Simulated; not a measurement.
Consider linear P chain, N set into the chain.

The cell holds 17 atoms: 16 P and 1 N. Cell: a = 7.500 Å, b = 7.500 Å, c = 34.700 Å, α = 90.0°, β = 90.0°, γ = 90.0°. Regions: held atoms, 7 atoms (7 P); free atoms, 10 atoms (9 P and 1 N). Vacuum lies along a and b. The structure's axis is c.

```xyz
17
Lattice="7.5000 0.0000 0.0000 0.0000 7.5000 0.0000 0.0000 0.0000 34.6996" Properties=species:S:1:pos:R:3
P     3.7500    3.7500    0.0000
P     3.7500    3.7500    2.0817
P     3.7500    3.7500    4.1635
P     3.7500    3.7500    6.2452
P     3.7500    3.7500    8.4150
P     3.7500    3.7500   10.4912
P     3.7500    3.7500   12.4844
P     3.7500    3.7500   14.7088
P     3.7500    3.7500   16.7814
P     3.7500    3.7500   19.9493
P     3.7500    3.7500   22.1241
P     3.7500    3.7500   24.2518
P     3.7500    3.7500   26.2470
P     3.7500    3.7500   28.4544
P     3.7500    3.7500   30.5361
P     3.7500    3.7500   32.6179
N     3.7500    3.7500   18.3639
```

Method: DFT LDA, plane waves, PAW; transmission of a junction in a chain. Run with cutoff 420 eV, 1×1×4 k-mesh, Fermi-Dirac occupations, smearing width 0.05 eV, defect N set into the chain. The program calls the step of the lead's Hamiltonian too large.

Q: Give the transmission against energy at this level of theory.

Each channel passes at most one electron wave, so a value between whole numbers means that at least one channel is partly reflected. At the Fermi level the transmission is 1.51.

Transmission, one spin against energy, zero at the Fermi level:

energy (eV), transmission, one spin and a bar from the least value:
```
   -2.000       1.14 
   -1.860       2.03 ###################
   -1.790       1.77 #############
   -1.615       1.43 ######
   -1.405       1.87 ################
   -1.265       2.13 #####################
   -1.195       2.08 ####################
   -0.985       1.67 ###########
   -0.810       1.45 #######
   -0.600       1.33 ####
   -0.390       1.32 ####
   -0.215       1.37 #####
   -0.005       1.50 ########
    0.205       1.74 #############
    0.415       1.99 ##################
    0.590       2.08 ####################
    0.800       2.05 ####################
    1.010       2.05 ####################
    1.185       2.15 ######################
    1.395       2.36 ##########################
    1.605       2.51 ##############################
    1.710       2.53 ##############################
    1.815       2.52 ##############################
```

The run (SCF, transmission and DOS, LDA, P16N, 17 atoms, k-mesh 1×1×4, cutoff 420 eV) took 11 s on 4 threads of AMD EPYC 9R45 (Zen 5), shared host.

[Logs are printed without paths, hosts, clocks, repeated set-up lines and the standing remarks that a program may print on its own settings, such as how far it seeks lower states.]

[Hosts, paths, dates, database ids (printed as entryN), source tags and the programs' standing remarks are cut or masked in the printed files.]
